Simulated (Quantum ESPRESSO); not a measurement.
## Carriers in AlN (4H polytype, cell built by hand)

Wanted: the gap, valleys, effective masses and constant-relaxation-time transport of AlN (4H polytype, cell built by hand).

Calculated with Quantum ESPRESSO 7.5; DFT PBEsol, scalar-relativistic, plane waves, GBRV ultrasoft pseudopotentials.

**1. Set-up**

Symmetry: P6_3mc, No. 186, hexagonal system. Conventional cell: a = 3.112 Å, b = 3.112 Å, c = 10.164 Å, α = 90.00°, β = 90.00°, γ = 120.00°. Nearest to Al lie 4 N at 1.91 Å. Nearest to N lie 4 Al at 1.91 Å. Nearest to N lie 4 Al at 1.91 Å. Farther neighbours and most contacts between anions are not listed.

**2. A first look on a coarse mesh**

A cheap first run: it tells metal from semiconductor and sets the mesh and the occupations of what follows.

Input file probe.in:

```
&control
   calculation = 'scf'
   prefix = 'x'
   outdir = './tmp'
   pseudo_dir = './pseudo'
   tprnfor = .true.
   tstress = .true.
   verbosity = 'high'
/
&system
   ibrav = 0
   nat = 8
   ntyp = 2
   ecutwfc = 45.0
   ecutrho = 270.0
   occupations = 'smearing'
   smearing = 'gaussian'
   degauss = 0.01
/
&electrons
   conv_thr = 1.0d-07
   mixing_beta = 0.7
   electron_maxstep = 100
/
ATOMIC_SPECIES
 Al     26.9815  Al.upf
 N      14.0070  N.upf
CELL_PARAMETERS angstrom
     3.112000000    0.000000000    0.000000000
    -1.556000000    2.695071000    0.000000000
     0.000000000    0.000000000   10.163749000
ATOMIC_POSITIONS crystal
 Al     0.666667000   0.333333000   0.000000000
 Al     0.000000000   0.000000000   0.250000000
 Al     0.333333000   0.666667000   0.500000000
 Al     0.000000000   0.000000000   0.750000000
 N      0.666667000   0.333333000   0.187500000
 N      0.000000000   0.000000000   0.437500000
 N      0.333333000   0.666667000   0.687500000
 N      0.000000000   0.000000000   0.937500000
K_POINTS automatic
 6 6 2 0 0 0
```

Run with:

```console
> OMP_NUM_THREADS=1 mpirun -n 4 pw.x -nk 4 -in probe.in > probe.out
```

The log of the run:

```text
Program PWSCF v.7.5

     This program is part of the open-source Quantum ESPRESSO suite
     for quantum simulation of materials; please cite
         "P. Giannozzi et al., J. Phys.:Condens. Matter 21 395502 (2009);
         "P. Giannozzi et al., J. Phys.:Condens. Matter 29 465901 (2017);
         "P. Giannozzi et al., J. Chem. Phys. 152 154105 (2020);
     in publications or presentations arising from this work. More details at

     Message from routine setup:
     using ibrav=0 with symmetry is DISCOURAGED, use correct ibrav instead

     G-vector sticks info
     --------------------
     sticks:   dense  smooth     PW     G-vecs:    dense   smooth      PW
     Sum         649     433    127                43217    23543    3927

     Using Slab Decomposition

     bravais-lattice index     =            0
     lattice parameter (alat)  =       5.8808  a.u.
     unit-cell volume          =     575.2549 (a.u.)^3
     number of atoms/cell      =            8
     number of atomic types    =            2
     number of electrons       =        32.00
     number of Kohn-Sham states=           20
     kinetic-energy cutoff     =      45.0000  Ry
     charge density cutoff     =     270.0000  Ry
     scf convergence threshold =      1.0E-07
     mixing beta               =       0.7000
     number of iterations used =            8  plain     mixing
     Exchange-correlation= SLA  PW   PSX  PSC
                           (   1   4  10   8   0   0   0)

     celldm(1)=   5.880828  celldm(2)=   0.000000  celldm(3)=   0.000000
     celldm(4)=   0.000000  celldm(5)=   0.000000  celldm(6)=   0.000000

     crystal axes: (cart. coord. in units of alat)
               a(1) = (   1.000000   0.000000   0.000000 )
               a(2) = (  -0.500000   0.866025   0.000000 )
               a(3) = (   0.000000   0.000000   3.265986 )

     reciprocal axes: (cart. coord. in units 2 pi/alat)
               b(1) = (  1.000000  0.577350 -0.000000 )
               b(2) = (  0.000000  1.154701  0.000000 )
               b(3) = (  0.000000 -0.000000  0.306186 )

     PseudoPot. # 1 for Al read from file:
     ./pseudo/Al.upf
     Pseudo is Ultrasoft + core correction, Zval =  3.0
     Using radial grid of  893 points,  3 beta functions with:
                l(1) =   0
                l(2) =   1
                l(3) =   2
     Q(r) pseudized with  8 coefficients,  rinner =    0.900   0.900   0.900
                                                       0.900   0.900

     PseudoPot. # 2 for N  read from file:
     ./pseudo/N.upf
     Pseudo is Ultrasoft + core correction, Zval =  5.0
     Using radial grid of  729 points,  4 beta functions with:
                l(1) =   0
                l(2) =   0
                l(3) =   1
                l(4) =   1
     Q(r) pseudized with  8 coefficients,  rinner =    0.900   0.900   0.900

     atomic species   valence    mass     pseudopotential
     Al                3.00    26.98150     Al( 1.00)
     N                 5.00    14.00700     N ( 1.00)

     12 Sym. Ops. (no inversion) found ( 6 have fractional translation)

                                    s                        frac. trans.

      isym =  1     identity

 cryst.   s( 1) = (     1          0          0      )
                  (     0          1          0      )
                  (     0          0          1      )

 cart.    s( 1) = (  1.0000000  0.0000000  0.0000000 )
                  (  0.0000000  1.0000000  0.0000000 )
                  (  0.0000000  0.0000000  1.0000000 )

      isym =  2     180 deg rotation - cart. axis [0,0,1]

 cryst.   s( 2) = (    -1          0          0      )    f =(  0.0000000 )
                  (     0         -1          0      )       (  0.0000000 )
                  (     0          0          1      )       (  0.5000000 )

 cart.    s( 2) = ( -1.0000000  0.0000000  0.0000000 )    f =( -0.0000000 )
                  (  0.0000000 -1.0000000  0.0000000 )       (  0.0000000 )
                  (  0.0000000  0.0000000  1.0000000 )       (  1.6329931 )

      isym =  3      60 deg rotation - cryst. axis [0,0,1]

 cryst.   s( 3) = (     1          1          0      )    f =( -0.0000010 )
                  (    -1          0          0      )       (  0.0000000 )
                  (     0          0          1      )       (  0.5000000 )

 cart.    s( 3) = (  0.5000000 -0.8660254  0.0000000 )    f =( -0.0000010 )
                  (  0.8660254  0.5000000  0.0000000 )       (  0.0000000 )
                  (  0.0000000  0.0000000  1.0000000 )       (  1.6329931 )

      isym =  4      60 deg rotation - cryst. axis [0,0,-1]

 cryst.   s( 4) = (     0         -1          0      )    f =( -0.0000000 )
                  (     1          1          0      )       (  0.0000010 )
                  (     0          0          1      )       (  0.5000000 )

 cart.    s( 4) = (  0.5000000  0.8660254  0.0000000 )    f =( -0.0000005 )
                  ( -0.8660254  0.5000000  0.0000000 )       (  0.0000009 )
                  (  0.0000000  0.0000000  1.0000000 )       (  1.6329931 )

      isym =  5     120 deg rotation - cryst. axis [0,0,1]

 cryst.   s( 5) = (     0          1          0      )
                  (    -1         -1          0      )
                  (     0          0          1      )

 cart.    s( 5) = ( -0.5000000 -0.8660254  0.0000000 )
                  (  0.8660254 -0.5000000  0.0000000 )
                  (  0.0000000  0.0000000  1.0000000 )

      isym =  6     120 deg rotation - cryst. axis [0,0,-1]

 cryst.   s( 6) = (    -1         -1          0      )
                  (     1          0          0      )
                  (     0          0          1      )

 cart.    s( 6) = ( -0.5000000  0.8660254  0.0000000 )
                  ( -0.8660254 -0.5000000  0.0000000 )
                  (  0.0000000  0.0000000  1.0000000 )

      isym =  7     inv. 180 deg rotation - cart. axis [0,1,0]

 cryst.   s( 7) = (     1          0          0      )    f =( -0.0000010 )
                  (    -1         -1          0      )       (  0.0000000 )
                  (     0          0          1      )       (  0.5000000 )

 cart.    s( 7) = (  1.0000000  0.0000000  0.0000000 )    f =( -0.0000010 )
                  (  0.0000000 -1.0000000  0.0000000 )       (  0.0000000 )
                  (  0.0000000  0.0000000  1.0000000 )       (  1.6329931 )

      isym =  8     inv. 180 deg rotation - cart. axis [1,0,0]

 cryst.   s( 8) = (    -1          0          0      )
                  (     1          1          0      )
                  (     0          0          1      )

[...]
11.5751  11.9255  13.2714  14.2523

     occupation numbers
[...]
0.0000   0.0000   0.0000   0.0000

          k = 0.0000 0.3849-0.1531 (  2934 PWs)   bands (ev):

[...]
11.8668  11.8668  13.4038  13.4038

     occupation numbers
[...]
0.0000   0.0000   0.0000   0.0000

          k = 0.0000-0.5774 0.0000 (  2928 PWs)   bands (ev):

[...]
10.5558  11.2087  13.5007  13.6947

     occupation numbers
[...]
0.0000   0.0000   0.0000   0.0000

          k = 0.0000-0.5774-0.1531 (  2952 PWs)   bands (ev):

[...]
11.1213  11.1214  13.1385  13.1385

     occupation numbers
[...]
0.0000   0.0000   0.0000   0.0000

          k = 0.1667 0.2887 0.0000 (  2936 PWs)   bands (ev):

[...]
occupation numbers
[...]
k = 0.1667 0.2887-0.1531 (  2940 PWs)   bands (ev):

[...]
occupation numbers
[...]
k = 0.1667 0.4811 0.0000 (  2931 PWs)   bands (ev):

[...]
11.6128  12.3409  13.3823  14.3341

     occupation numbers
[...]
0.0000   0.0000   0.0000   0.0000

          k = 0.1667 0.4811-0.1531 (  2926 PWs)   bands (ev):

[...]
11.9920  11.9920  13.8061  13.8061

     occupation numbers
[...]
0.0000   0.0000   0.0000   0.0000

          k = 0.3333 0.5774 0.0000 (  2898 PWs)   bands (ev):

    -5.7900  -5.7512  -5.6695  -5.6695   2.0264   2.1271   2.1271   2.4896
     2.4896   3.0355   3.9308   3.9308   4.3420   5.1679   5.1679   5.8785
    12.3801  12.3801  13.8808  13.8809

     occupation numbers
     1.0000   1.0000   1.0000   1.0000   1.0000   1.0000   1.0000   1.0000
     1.0000   1.0000   1.0000   1.0000   1.0000   1.0000   1.0000   1.0000
     0.0000   0.0000   0.0000   0.0000

          k = 0.3333 0.5774-0.1531 (  2934 PWs)   bands (ev):

    -5.7707  -5.7707  -5.6695  -5.6695   1.9690   1.9690   2.4043   2.4043
     2.9377   2.9377   3.4608   3.4608   5.2189   5.2189   5.3841   5.3841
    12.1223  12.1223  14.1462  14.1463

     occupation numbers
     1.0000   1.0000   1.0000   1.0000   1.0000   1.0000   1.0000   1.0000
     1.0000   1.0000   1.0000   1.0000   1.0000   1.0000   1.0000   1.0000
     0.0000   0.0000   0.0000   0.0000

     the Fermi energy is     9.5612 ev

!    total energy              =    -107.87748363 Ry
     estimated scf accuracy    <       0.00000005 Ry
     smearing contrib. (-TS)   =      -0.00000000 Ry
     internal energy E=F+TS    =    -107.87748363 Ry

     The total energy is F=E-TS. E is the sum of the following terms:
     one-electron contribution =      -4.91206244 Ry
     hartree contribution      =      22.57800712 Ry
     xc contribution           =     -39.05540286 Ry
     ewald contribution        =     -86.48802545 Ry

     convergence has been achieved in  10 iterations

     Forces acting on atoms (cartesian axes, Ry/au):

     atom    1 type  1   force =     0.00000000    0.00000000    0.00162793
     atom    2 type  1   force =    -0.00000000   -0.00000000   -0.00986716
     atom    3 type  1   force =     0.00000000    0.00000000    0.00162793
     atom    4 type  1   force =     0.00000000    0.00000000   -0.00986716
     atom    5 type  2   force =     0.00000000    0.00000000    0.00417172
     atom    6 type  2   force =    -0.00000000    0.00000000    0.00406752
     atom    7 type  2   force =     0.00000000   -0.00000000    0.00417172
     atom    8 type  2   force =     0.00000000    0.00000000    0.00406752
     The non-local contrib.  to forces
     atom    1 type  1   force =     0.00000000   -0.00000000   -0.00144157
     atom    2 type  1   force =     0.00000000   -0.00000000   -0.00509717
     atom    3 type  1   force =     0.00000000    0.00000000   -0.00144157
     atom    4 type  1   force =     0.00000000    0.00000000   -0.00509717
     atom    5 type  2   force =     0.00000000    0.00000000    0.00761181
     atom    6 type  2   force =    -0.00000000    0.00000000    0.02024013
     atom    7 type  2   force =    -0.00000000   -0.00000000    0.00761181
     atom    8 type  2   force =    -0.00000000   -0.00000000    0.02024013
     The ionic contribution  to forces
[...]
The local contribution  to forces
[...]
The core correction contribution to forces
[...]
The Hubbard contrib.    to forces
[...]
The SCF correction term to forces
     atom    1 type  1   force =    -0.00000000    0.00000000   -0.00000766
     atom    2 type  1   force =     0.00000000   -0.00000000    0.00000728
     atom    3 type  1   force =    -0.00000000    0.00000000   -0.00000766
     atom    4 type  1   force =    -0.00000000    0.00000000    0.00000728
     atom    5 type  2   force =    -0.00000000    0.00000000   -0.00017296
     atom    6 type  2   force =     0.00000000   -0.00000000    0.00018986
     atom    7 type  2   force =     0.00000000   -0.00000000   -0.00017296
     atom    8 type  2   force =     0.00000000   -0.00000000    0.00018986

     Total force =     0.016368     Total SCF correction =     0.000364

     Computing stress (Cartesian axis) and pressure

          total   stress  (Ry/bohr**3)                   (kbar)     P=      -29.40
  -0.00016360  -0.00000000  -0.00000000          -24.07       -0.00       -0.00
  -0.00000000  -0.00016360  -0.00000000           -0.00      -24.07       -0.00
  -0.00000000  -0.00000000  -0.00027240           -0.00       -0.00      -40.07

     kinetic stress (kbar)   8818.29      0.00      0.00
                                0.00   8818.29      0.00
                                0.00      0.00   8795.86

     local   stress (kbar)  -3576.00      0.01     -0.00
                                0.01  -3575.99      0.00
                               -0.00      0.00  -3769.56

     nonloc. stress (kbar)   2643.63     -0.00      0.00
                               -0.00   2643.63      0.00
                                0.00      0.00   2639.83

     hartree stress (kbar)   1909.18     -0.00     -0.00
                               -0.00   1909.18      0.00
                               -0.00      0.00   1955.32

     exc-cor stress (kbar)    605.29     -0.00      0.00
                               -0.00    605.29     -0.00
                                0.00     -0.00    605.53

     corecor stress (kbar)  -2999.95      0.00     -0.00
                                0.00  -2999.95      0.00
                               -0.00      0.00  -2999.23

     ewald   stress (kbar)  -7424.51     -0.01      0.00
                               -0.01  -7424.52     -0.00
                                0.00     -0.00  -7267.82

     hubbard stress (kbar)      0.00      0.00      0.00
                                0.00      0.00      0.00
                                0.00      0.00      0.00

     DFT-D   stress (kbar)      0.00      0.00      0.00
[...]
XDM     stress (kbar)      0.00      0.00      0.00
[...]
dft-nl  stress (kbar)      0.00      0.00      0.00
                                0.00      0.00      0.00
                                0.00      0.00      0.00

     TS-vdW  stress (kbar)      0.00      0.00      0.00
                                0.00      0.00      0.00
                                0.00      0.00      0.00

     MDB     stress (kbar)      0.00      0.00      0.00
                                0.00      0.00      0.00
                                0.00      0.00      0.00

     3D-RISM stress (kbar)      0.00      0.00      0.00
                                0.00      0.00      0.00
                                0.00      0.00      0.00

     Writing all to output data dir ./tmp/x.save/ :
     XML data file, charge density, pseudopotentials, collected wavefunctions

   JOB DONE.
```

Elapsed: 5.2 s, on 4 MPI ranks of Arm Neoverse V2, shared host; peak memory 0.08 GiB.

A gap read on the k-mesh alone can miss the band edges.

Numbers from this step:

```
free energy                  : -1467.7479 eV
energy per atom              : -183.4685 eV
volume per atom              : 10.66 Å³
pressure                     : -2.940 GPa
gap on the ground-state mesh : 3.888 eV
```

Force by atom:

```csv
atom,x (eV/Å),y (eV/Å),z (eV/Å),size
Al1,0.000,0.000,0.042,0.042
Al2,0.000,0.000,-0.254,0.254
Al3,0.000,0.000,0.042,0.042
Al4,0.000,0.000,-0.254,0.254
N5,0.000,0.000,0.107,0.107
N6,0.000,0.000,0.105,0.105
N7,0.000,0.000,0.107,0.107
N8,0.000,0.000,0.105,0.105
```

The cell starts stretched (-2.9 GPa), and the mesh shows a gap of 3.89 eV.

(Continued in part 2 of 6.)

[Launcher and loader lines and one remark on files are left out of these logs.]

[Logs are printed without paths, hosts, clocks, repeated set-up lines and the standing remarks that a program may print on its own settings, such as how far it seeks lower states.]

[Hosts, paths, dates, database ids (printed as entryN), source tags and the programs' standing remarks are cut or masked in the printed files.]
